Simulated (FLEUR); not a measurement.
**Collinear magnetic orders of NbRu with FLEUR**

Wanted: the moments of NbRu and the energy of each order that was tried.

Method: LDA (VWN); all-electron FLAPW, Dirac cores, scalar-relativistic bands, in FLEUR MaX-R8.1.

**1. The structure**

Symmetry: Pm-3m, No. 221, cubic system. The conventional cell has a = 3.184 Å, b = 3.184 Å, c = 3.184 Å, α = 90.00°, β = 90.00°, γ = 90.00°. Nearest to Nb lie 8 Ru at 2.76 Å. Ru has 8 Nb at 2.76 Å nearest. Farther neighbours are not listed.

**2. Start 1: ferro ++**

The parallel start is the test of whether parallel moments hold.

inpgen writes inp.xml from crystal.txt; cutoffs, mixing, functional, smearing and local orbitals are then set in the file. The k list default-1 (kpts.xml, not shown) is a Γ-centred 8×8×8 mesh; where the ranks do not divide the number of points, some are split in two of half the weight.

File inp.xml:

```
<?xml version="1.0" encoding="UTF-8" standalone="no"?>
<fleurInput fleurInputVersion="0.39">
   <comment>
      NbRu
   </comment>
   <calculationSetup>
      <cutoffs Kmax="3.6" Gmax="10.8" GmaxXC="10.8" numbands="0"/>
      <scfLoop itmax="90" minDistance="0.00002" maxIterBroyd="15" imix="Anderson" alpha="0.05" precondParam="0.0" spinf="2.0" sdNocoIR="T"/>
      <coreElectrons ctail="T" frcor="F" kcrel="0" coretail_lmax="0"/>
      <xcFunctional name="vwn" relativisticCorrections="F"/>
      <magnetism jspins="2"/>
      <soc l_soc="F" theta="0.0" phi="0.0" spav="F"/>
      <expertModes spex="0" secvar="F"/>
      <geometryOptimization l_f="F" forcealpha="1.0" forcemix="BFGS" epsdisp="0.00001" epsforce="0.00001"/>
      <ldaU l_linMix="F" mixParam="0.05" spinf="1.0"/>
   </calculationSetup>
   <cell>
      <bzIntegration valenceElectrons="27.0" mode="hist" fermiSmearingEnergy="0.00110248">
         <kPointListSelection listName="default-1"/>
         <xi:include xmlns:xi="http://www.w3.org/2001/XInclude" href="kpts.xml"> </xi:include>
      </bzIntegration>
      <xi:include xmlns:xi="http://www.w3.org/2001/XInclude" href="sym.xml"> </xi:include>
      <bulkLattice scale="1.0">
         <bravaisMatrix>
            <row-1>    6.0168879807264002     0.0000000000000000     0.0000000000000000</row-1>
            <row-2>    0.0000000000000000     6.0168879807264002     0.0000000000000000</row-2>
            <row-3>    0.0000000000000000     0.0000000000000000     6.0168879807264002</row-3>
         </bravaisMatrix>
      </bulkLattice>
   </cell>
   <atomSpecies>
      <species name="Niobium (N1.000" element="Nb" atomicNumber="41">
         <mtSphere radius="2.54" gridPoints="839" logIncrement="0.015"/>
         <atomicCutoffs lmax="10" lnonsphr="8"/>
         <electronConfig flipSpins="F">
            <coreConfig>(1s1/2) (2s1/2) (2p1/2) (2p3/2) (3s1/2) (3p1/2) (3p3/2) (3d3/2) (3d5/2)</coreConfig>
            <valenceConfig>(4s1/2) (4p1/2) (4p3/2) (5s1/2) (4d3/2) (4d5/2)</valenceConfig>
            <stateOccupation state="(5s1/2)" spinUp="0.5" spinDown="0.5"/>
            <stateOccupation state="(4d3/2)" spinUp="0.8" spinDown="0.8"/>
            <stateOccupation state="(4d5/2)" spinUp="1.7" spinDown="0.7"/>
         </electronConfig>
         <energyParameters s="5" p="5" d="4" f="4"/>
         <lo type="SCLO" l="0" n="4" eDeriv="0"/>
         <lo type="SCLO" l="1" n="4" eDeriv="0"/>
      </species>
      <species name="Ruthenium 1.501" element="Ru" atomicNumber="44">
         <mtSphere radius="2.54" gridPoints="839" logIncrement="0.015"/>
         <atomicCutoffs lmax="10" lnonsphr="8"/>
         <electronConfig flipSpins="F">
            <coreConfig>(1s1/2) (2s1/2) (2p1/2) (2p3/2) (3s1/2) (3p1/2) (3p3/2) (4s1/2) (3d3/2) (3d5/2)</coreConfig>
            <valenceConfig>(4p1/2) (4p3/2) (5s1/2) (4d3/2) (4d5/2)</valenceConfig>
            <stateOccupation state="(5s1/2)" spinUp="0.5" spinDown="0.5"/>
            <stateOccupation state="(4d3/2)" spinUp="1.4" spinDown="1.4"/>
            <stateOccupation state="(4d5/2)" spinUp="2.8505" spinDown="1.3495"/>
         </electronConfig>
         <energyParameters s="5" p="5" d="4" f="4"/>
         <lo type="SCLO" l="1" n="4" eDeriv="0"/>
      </species>
   </atomSpecies>
   <atomGroups>
      <atomGroup species="Niobium (N1.000">
         <relPos label="                   1">.0000000000 .0000000000 .0000000000</relPos>
         <force calculate="T" relaxXYZ="TTT"/>
      </atomGroup>
      <atomGroup species="Ruthenium 1.501">
         <relPos label="                   2">1.000/2.000 1.000/2.000 1.000/2.000</relPos>
         <force calculate="T" relaxXYZ="TTT"/>
      </atomGroup>
   </atomGroups>
   <output dos="F" band="F" slice="F">
      <bandDOS minEnergy="-.5*Htr" maxEnergy="0.5*Htr" sigma="0.015" storeEVData="T"/>
      <plotting iplot="0" polar="F">
         <plot TwoD="T" vec1="  1.0  0.0  0.0" vec2="  0.0  1.0  0.0" vec3="  0.0  0.0  1.0" zero="  0.0  0.0  0.0" file="plot"/>
      </plotting>
      <moessbauerParams electricFieldGradient="F" isomerShift="F" coreHyperfine="F" valenceHyperfine="F"/>
   </output>
</fleurInput>
```

File crystal.txt:

```
NbRu
&input film=F cartesian=F /
3.18400000000  0.00000000000  0.00000000000
0.00000000000  3.18400000000  0.00000000000
0.00000000000  0.00000000000  3.18400000000
1.8897261246
1.0 1.0 1.0

2
41 0.00000000000  0.00000000000  0.00000000000 : 1.000
44 0.50000000000  0.50000000000  0.50000000000 : 1.501

&kpt div1=8 div2=8 div3=8 gamma=T /
```

Run with:

```bash
OMP_NUM_THREADS=1 inpgen -f crystal.txt > inpgen.log  # inp.xml is then edited as shown
OMP_NUM_THREADS=1 mpirun -n 4 fleur_MPI > fleur.log
```

The program printed:

```text
Welcome to FLEUR        (www.flapw.de)
      MaX-Release 8.1          (www.max-centre.eu)

 ========== k-point set info ==========
 Selected k-point list: default-1
 k-point list type: mesh
 0 x 0 x 0
 Number of k points: 36

 ------------Calculation Setup---------------------------
 Number of MPI-tasks      :            4
 Number of PE/node        :            4
 Number of OMP-threads    :            1
 k-points in parallel     :            4
 pe's per k-point         :            1
 No of k-point loops      :            9
 Eigenvalue solver        :       lapack
 Number of basis functions:          192
 Approximate size of matrices (H+S) per k-point:         0.001 GB
 --------------------------------------------------------
 Iteration:     1   Distance:      15.49016598 me/bohr^3
 Iteration:     2   Distance:      14.19604428 me/bohr^3
 Iteration:     3   Distance:       7.37567308 me/bohr^3
 Iteration:     4   Distance:      11.34575933 me/bohr^3
 Iteration:     5   Distance:      10.41143909 me/bohr^3
 Iteration:     6   Distance:       5.49888818 me/bohr^3
 Iteration:     7   Distance:       2.23891402 me/bohr^3
 Iteration:     8   Distance:       2.24604283 me/bohr^3
 Iteration:     9   Distance:       1.45221331 me/bohr^3
 Iteration:    10   Distance:       1.26130513 me/bohr^3
[... 35 iterations left out ...]
 Iteration:    46   Distance:       0.00026712 me/bohr^3
 Iteration:    47   Distance:       0.00025277 me/bohr^3
 Iteration:    48   Distance:       0.00016486 me/bohr^3
 Iteration:    49   Distance:       0.00015400 me/bohr^3
 Iteration:    50   Distance:       0.00007911 me/bohr^3
 Iteration:    51   Distance:       0.00002789 me/bohr^3
 Iteration:    52   Distance:       0.00010411 me/bohr^3
 Iteration:    53   Distance:       0.00005001 me/bohr^3
 Iteration:    54   Distance:       0.00002571 me/bohr^3
 Iteration:    55   Distance:       0.00000955 me/bohr^3

 ********************************************************************
 Run finished successfully
 Stop message:
   all done
 ********************************************************************

--- out.xml (last complete iteration) ---
<iteration numberForCurrentRun="   55" overallNumber="   55">
         [... left out ...]
         <bandgap value="0.0000280157" units="eV"/>
         <sumValenceSingleParticleEnergies value="-8.7476748386" units="Htr"/>
         <FermiEnergy value="0.4924198288" units="Htr"/>
         <valenceDensity>
            <mtCharges spin="1">
               <mtCharge atomType="1" total="5.5449070" s="1.1475767" p="3.0953976" d="1.2650218" f="0.0299182"/>
               <mtCharge atomType="2" total="6.4595640" s="0.2192838" p="3.1724931" d="3.0410180" f="0.0217066"/>
            </mtCharges>
            <mtCharges spin="2">
               <mtCharge atomType="1" total="5.5448944" s="1.1475767" p="3.0953977" d="1.2650093" f="0.0299181"/>
               <mtCharge atomType="2" total="6.4595200" s="0.2192818" p="3.1724924" d="3.0409771" f="0.0217063"/>
            </mtCharges>
            <spinDependentCharge spin="1" total="13.5000299" interstitial="1.4955590" mtSpheres="12.0044710"/>
            <spinDependentCharge spin="2" total="13.4999701" interstitial="1.4955557" mtSpheres="12.0044144"/>
            <totalCharge value="27.0000000000"/>
         </valenceDensity>
         [... left out ...]
         <allElectronCharges>
            <spinDependentCharge spin="1" total="42.5000299" interstitial="1.4967028" mtSpheres="41.0033271"/>
            <spinDependentCharge spin="2" total="42.4999701" interstitial="1.4966996" mtSpheres="41.0032705"/>
            <totalCharge value="84.9999999745"/>
         </allElectronCharges>
         <magneticMomentsInMTSpheres units="muBohr">
            <globalMagMoment atomType="1" vec="0.00000   0.00000   0.00001"/>
            <localMagMoment atomType="1" vec="0.00000   0.00000   0.00001"/>
            <globalMagMoment atomType="2" vec="0.00000   0.00000   0.00004"/>
            <localMagMoment atomType="2" vec="0.00000   0.00000   0.00004"/>
         </magneticMomentsInMTSpheres>
         <moessbauerParams unitsHFF="kG" unitsIS="e/bohr^3" unitsEFG="Htr/bohr^2">
         </moessbauerParams>
         <totalEnergy value="    -8343.9240205155" units="Htr">
            <sumOfEigenvalues value="    -4953.8902155026">
               <coreElectrons value="-4945.1425406640"/>
               <valenceElectrons value="-8.7476748386"/>
            </sumOfEigenvalues>
            <densityCoulombPotentialIntegral value="-13288.3603070219"/>
            <densityEffectivePotentialIntegral value="-13612.2944620550"/>
            <chargeDenXCDenIntegral value="-244.3778582949"/>
            <FockExchangeEnergyValence value="0.0000000000"/>
            <FockExchangeEnergyCore value="0.0000000000"/>
            <atomTypeDependentContributions atomType="1">
               <electronNucleiInteractionDifferentMTs value="4598.5292119086"/>
               <MadelungTerm value="-23.7782708543"/>
            </atomTypeDependentContributions>
            <atomTypeDependentContributions atomType="2">
               <electronNucleiInteractionDifferentMTs value="5471.9968974233"/>
               <MadelungTerm value="-19.4658750759"/>
            </atomTypeDependentContributions>
            <tkbTimesEntropy value="0.0004977376"/>
            <freeEnergy value="-8343.9245182531"/>
            <extrapolationTo0K value="-8343.9242693843"/>
         </totalEnergy>
         <densityConvergence units="me/bohr^3">
            <chargeDensity spin="1" distance="0.0000083708"/>
            <chargeDensity spin="2" distance="0.0000041149"/>
            <overallChargeDensity distance="0.0000091006"/>
            <spinDensity distance="0.0000095491"/>
         </densityConvergence>
      </iteration>
```

Run time: 19 s. Hardware: 4 MPI ranks of Intel Xeon 6975P-C (Granite Rapids), shared host; peak memory 0.24 GiB; 76 s of CPU time.

This step gave:

| Quantity | Value |
| --- | --- |
| free energy | -227049.7529 eV |
| program's band gap on this mesh (in a metal only a level spacing) | 2.80e-5 eV |
| final state | non-magnetic |

After 55 cycles the seed has died away: no moment is left.

**3. Start 2: antiferro q=(0,0,1/2) +-+-**

Reversing part of the moments tests the sign of the couplings between them.

The cell is doubled to 4 atoms to hold this order. The mesh is halved along the doubled vector, so that both cells sample the same points. The k list default-1 (kpts.xml, not shown) is a Γ-centred 8×8×4 mesh.

inp.xml: that of step 2 with these lines changed.

```diff
@@ -17,3 +17,3 @@
    <cell>
-      <bzIntegration valenceElectrons="27.0" mode="hist" fermiSmearingEnergy="0.00110248">
+      <bzIntegration valenceElectrons="54.0" mode="hist" fermiSmearingEnergy="0.00110248">
          <kPointListSelection listName="default-1"/>
@@ -26,3 +26,3 @@
             <row-2>    0.0000000000000000     6.0168879807264002     0.0000000000000000</row-2>
-            <row-3>    0.0000000000000000     0.0000000000000000     6.0168879807264002</row-3>
+            <row-3>    0.0000000000000000     0.0000000000000000    12.0337759614528004</row-3>
          </bravaisMatrix>
@@ -45,2 +45,16 @@
       </species>
+      <species name="Niobium (N-1.000" element="Nb" atomicNumber="41">
+         <mtSphere radius="2.54" gridPoints="839" logIncrement="0.015"/>
+         <atomicCutoffs lmax="10" lnonsphr="8"/>
+         <electronConfig flipSpins="F">
+            <coreConfig>(1s1/2) (2s1/2) (2p1/2) (2p3/2) (3s1/2) (3p1/2) (3p3/2) (3d3/2) (3d5/2)</coreConfig>
+            <valenceConfig>(4s1/2) (4p1/2) (4p3/2) (5s1/2) (4d3/2) (4d5/2)</valenceConfig>
+            <stateOccupation state="(5s1/2)" spinUp="0.5" spinDown="0.5"/>
+            <stateOccupation state="(4d3/2)" spinUp="0.8" spinDown="0.8"/>
+            <stateOccupation state="(4d5/2)" spinUp="0.7" spinDown="1.7"/>
+         </electronConfig>
+         <energyParameters s="5" p="5" d="4" f="4"/>
+         <lo type="SCLO" l="0" n="4" eDeriv="0"/>
+         <lo type="SCLO" l="1" n="4" eDeriv="0"/>
+      </species>
       <species name="Ruthenium 1.501" element="Ru" atomicNumber="44">
@@ -58,2 +72,15 @@
       </species>
+      <species name="Ruthenium -1.501" element="Ru" atomicNumber="44">
+         <mtSphere radius="2.54" gridPoints="839" logIncrement="0.015"/>
+         <atomicCutoffs lmax="10" lnonsphr="8"/>
+         <electronConfig flipSpins="F">
+            <coreConfig>(1s1/2) (2s1/2) (2p1/2) (2p3/2) (3s1/2) (3p1/2) (3p3/2) (4s1/2) (3d3/2) (3d5/2)</coreConfig>
+            <valenceConfig>(4p1/2) (4p3/2) (5s1/2) (4d3/2) (4d5/2)</valenceConfig>
+            <stateOccupation state="(5s1/2)" spinUp="0.5" spinDown="0.5"/>
+            <stateOccupation state="(4d3/2)" spinUp="1.4" spinDown="1.4"/>
+            <stateOccupation state="(4d5/2)" spinUp="1.3495" spinDown="2.8505"/>
+         </electronConfig>
+         <energyParameters s="5" p="5" d="4" f="4"/>
+         <lo type="SCLO" l="1" n="4" eDeriv="0"/>
+      </species>
    </atomSpecies>
@@ -64,4 +91,12 @@
       </atomGroup>
+      <atomGroup species="Niobium (N-1.000">
+         <relPos label="                   2">.0000000000 .0000000000 1.000/2.000</relPos>
+         <force calculate="T" relaxXYZ="TTT"/>
+      </atomGroup>
       <atomGroup species="Ruthenium 1.501">
-         <relPos label="                   2">1.000/2.000 1.000/2.000 1.000/2.000</relPos>
+         <relPos label="                   3">1.000/2.000 1.000/2.000 1.000/4.000</relPos>
+         <force calculate="T" relaxXYZ="TTT"/>
+      </atomGroup>
+      <atomGroup species="Ruthenium -1.501">
+         <relPos label="                   4">1.000/2.000 1.000/2.000 -1.000/4.000</relPos>
          <force calculate="T" relaxXYZ="TTT"/>
```

File crystal.txt:

```
NbRu
&input film=F cartesian=F /
3.18400000000  0.00000000000  0.00000000000
0.00000000000  3.18400000000  0.00000000000
0.00000000000  0.00000000000  6.36800000000
1.8897261246
1.0 1.0 1.0

4
41 0.00000000000  0.00000000000  0.00000000000 : 1.000
41 0.00000000000  0.00000000000  0.50000000000 : -1.000
44 0.50000000000  0.50000000000  0.25000000000 : 1.501
44 0.50000000000  0.50000000000  0.75000000000 : -1.501

&kpt div1=8 div2=8 div3=4 gamma=T /
```

The program printed:

```text
[banner, memory and clock lines left out]
Welcome to FLEUR        (www.flapw.de)
      MaX-Release 8.1          (www.max-centre.eu)

 ========== k-point set info ==========
 Selected k-point list: default-1
 k-point list type: mesh
 0 x 0 x 0
 Number of k points: 48

 ------------Calculation Setup---------------------------
 Number of PE/node        :            4
 Number of OMP-threads    :            1
 k-points in parallel     :            4
 pe's per k-point         :            1
 No of k-point loops      :           12
 Eigenvalue solver        :       lapack
 Number of basis functions:          384
 Approximate size of matrices (H+S) per k-point:         0.004 GB
 Iteration:     1   Distance:      15.59688490 me/bohr^3
 Iteration:     2   Distance:      14.33569908 me/bohr^3
 Iteration:     3   Distance:       7.01927400 me/bohr^3
 Iteration:     4   Distance:       6.09062076 me/bohr^3
 Iteration:     5   Distance:       6.14734209 me/bohr^3
 Iteration:     6   Distance:       3.14662662 me/bohr^3
 Iteration:     7   Distance:       3.39936829 me/bohr^3
 Iteration:     8   Distance:       1.51989230 me/bohr^3
 Iteration:     9   Distance:       1.26122062 me/bohr^3
 Iteration:    10   Distance:       1.12149252 me/bohr^3
[... 15 iterations left out ...]
 Iteration:    26   Distance:       0.00056240 me/bohr^3
 Iteration:    27   Distance:       0.00023142 me/bohr^3
 Iteration:    28   Distance:       0.00015814 me/bohr^3
 Iteration:    29   Distance:       0.00008342 me/bohr^3
 Iteration:    30   Distance:       0.00008146 me/bohr^3
 Iteration:    31   Distance:       0.00005856 me/bohr^3
 Iteration:    32   Distance:       0.00004771 me/bohr^3
 Iteration:    33   Distance:       0.00002958 me/bohr^3
 Iteration:    34   Distance:       0.00002011 me/bohr^3
 Iteration:    35   Distance:       0.00001297 me/bohr^3

 ********************************************************************
 Run finished successfully
 Stop message:
   all done
 ********************************************************************

--- out.xml (last complete iteration) ---
<iteration numberForCurrentRun="   35" overallNumber="   35">
         [... left out ...]
         <bandgap value="-0.0000000002" units="eV"/>
         <sumValenceSingleParticleEnergies value="-17.4953495685" units="Htr"/>
         <FermiEnergy value="0.4924198276" units="Htr"/>
         <valenceDensity>
            <mtCharges spin="1">
               <mtCharge atomType="1" total="5.5449005" s="1.1475767" p="3.0953976" d="1.2650154" f="0.0299182"/>
               <mtCharge atomType="2" total="5.5449004" s="1.1475767" p="3.0953976" d="1.2650153" f="0.0299182"/>
               <mtCharge atomType="3" total="6.4595429" s="0.2192828" p="3.1724927" d="3.0409984" f="0.0217064"/>
               <mtCharge atomType="4" total="6.4595416" s="0.2192828" p="3.1724927" d="3.0409971" f="0.0217064"/>
            </mtCharges>
            <mtCharges spin="2">
               <mtCharge atomType="1" total="5.5449005" s="1.1475767" p="3.0953976" d="1.2650154" f="0.0299182"/>
               <mtCharge atomType="2" total="5.5449004" s="1.1475767" p="3.0953976" d="1.2650153" f="0.0299182"/>
               <mtCharge atomType="3" total="6.4595415" s="0.2192828" p="3.1724927" d="3.0409971" f="0.0217064"/>
               <mtCharge atomType="4" total="6.4595429" s="0.2192828" p="3.1724927" d="3.0409984" f="0.0217064"/>
            </mtCharges>
            <spinDependentCharge spin="1" total="27.0000000" interstitial="2.9911146" mtSpheres="24.0088854"/>
            <spinDependentCharge spin="2" total="27.0000000" interstitial="2.9911146" mtSpheres="24.0088854"/>
            <totalCharge value="54.0000000000"/>
         </valenceDensity>
         [... left out ...]
         <magneticMomentsInMTSpheres units="muBohr">
            <globalMagMoment atomType="1" vec="0.00000   0.00000   0.00000"/>
            <localMagMoment atomType="1" vec="0.00000   0.00000   0.00000"/>
            <globalMagMoment atomType="2" vec="0.00000   0.00000   0.00000"/>
            <localMagMoment atomType="2" vec="0.00000   0.00000   0.00000"/>
            <globalMagMoment atomType="3" vec="0.00000   0.00000   0.00000"/>
            <localMagMoment atomType="3" vec="0.00000   0.00000   0.00000"/>
            <globalMagMoment atomType="4" vec="0.00000   0.00000   0.00000"/>
            <localMagMoment atomType="4" vec="0.00000   0.00000   0.00000"/>
         </magneticMomentsInMTSpheres>
         [... left out ...]
         <totalEnergy value="   -16687.8480410304" units="Htr">
            <sumOfEigenvalues value="    -9907.7804279707">
               <coreElectrons value="-9890.2850784022"/>
               <valenceElectrons value="-17.4953495685"/>
            </sumOfEigenvalues>
            <densityCoulombPotentialIntegral value="-26576.7206137713"/>
            <densityEffectivePotentialIntegral value="-27224.5889240204"/>
            <chargeDenXCDenIntegral value="-488.7557167275"/>
            <FockExchangeEnergyValence value="0.0000000000"/>
            <FockExchangeEnergyCore value="0.0000000000"/>
         [... left out ...]
            <tkbTimesEntropy value="0.0009954755"/>
            <freeEnergy value="-16687.8490365059"/>
            <extrapolationTo0K value="-16687.8485387682"/>
         </totalEnergy>
         <densityConvergence units="me/bohr^3">
            <chargeDensity spin="1" distance="0.0000077994"/>
            <chargeDensity spin="2" distance="0.0000073920"/>
            <overallChargeDensity distance="0.0000079143"/>
            <spinDensity distance="0.0000129733"/>
         </densityConvergence>
      </iteration>
```

Run time: 64 s. Hardware: 4 MPI ranks; peak memory 0.41 GiB; 4.3 min of CPU time.

The spin moment in the muffin-tin sphere vanishes on all atoms.

This step gave:

```yaml
free_energy: -454099.5057 eV
final_state: non-magnetic
```

It ends in the same state without moments as the first start; the 2.0e-6 meV a seeded atom between them is numerical noise.

(Continued in part 2 of 3.)

[Logs and program files are shortened in this print: banners, set-up blocks, solver, clock and traceback lines can be left out without a mark of their own.]

[Logs are printed without paths, hosts, clocks, repeated set-up lines and the standing remarks that a program may print on its own settings, such as how far it seeks lower states.]

[Hosts, paths, dates, database ids (printed as entryN), source tags and the programs' standing remarks are cut or masked in the printed files.]

[Where a cell is said to come from a database of computed structures, the database is the Materials Project.]
